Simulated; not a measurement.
```
Surface bands of Ge(111)-(1x1)-Tl, T4 site, H below
1.0
     4.00222    0.00000    0.00000
    -2.00111    3.46603    0.00000
     0.00000    0.00000   34.98816
H Ge Tl
1 10 1
Direct
  0.00000 0.00000 0.25559
  0.00000 0.00000 0.30010
  0.66667 0.33333 0.32345
  0.66667 0.33333 0.39350
  0.33333 0.66667 0.41685
  0.33333 0.66667 0.48804
  0.00000 0.00000 0.51270
  0.00000 0.00000 0.58394
  0.66667 0.33333 0.60846
  0.66667 0.33333 0.67984
  0.33333 0.66667 0.70846
  0.66667 0.33333 0.77268
# method: plane-wave DFT, PBE, built-in PAW (and 2 further levels or steps)
# program: unnamed code
# settings of one run: cutoff 420 eV, 12×12×1 k-mesh, smearing width 0.05 eV, surface Ge(111)-(1x1)-Tl, T4 site, H below
# cost: 5 runs, 36 min in all on 8 threads of Arm Neoverse N1, shared host (the runs of this entry)
# notes: The program’s warnings: xc potential rough in thin density. The in-plane lattice is held at a typed value, so part of the relaxation answers the strain against the functional’s own lattice constant. Image-potential states are missing at this level, since the potential falls off too fast in the vacuum.
# work function, upper face: 3.23 eV
# work function, lower face: 4.28 eV
# largest split over 2k that stays linear in k: 0.250 eV Å
# surface-weighted level nearest the Fermi level at the zone centre: 0.306 eV
# surface-weighted level nearest the Fermi level at K: 0.102 eV
```

[Logs are printed without paths, hosts, clocks, repeated set-up lines and the standing remarks that a program may print on its own settings, such as how far it seeks lower states.]

[Hosts, paths, dates, database ids (printed as entryN), source tags and the programs' standing remarks are cut or masked in the printed files.]

[Maps of the electrostatic potential energy from the program leave out the sawtooth potential of an applied field or a dipole correction, so their vacuum need not be flat; planar profiles and work functions include it.]
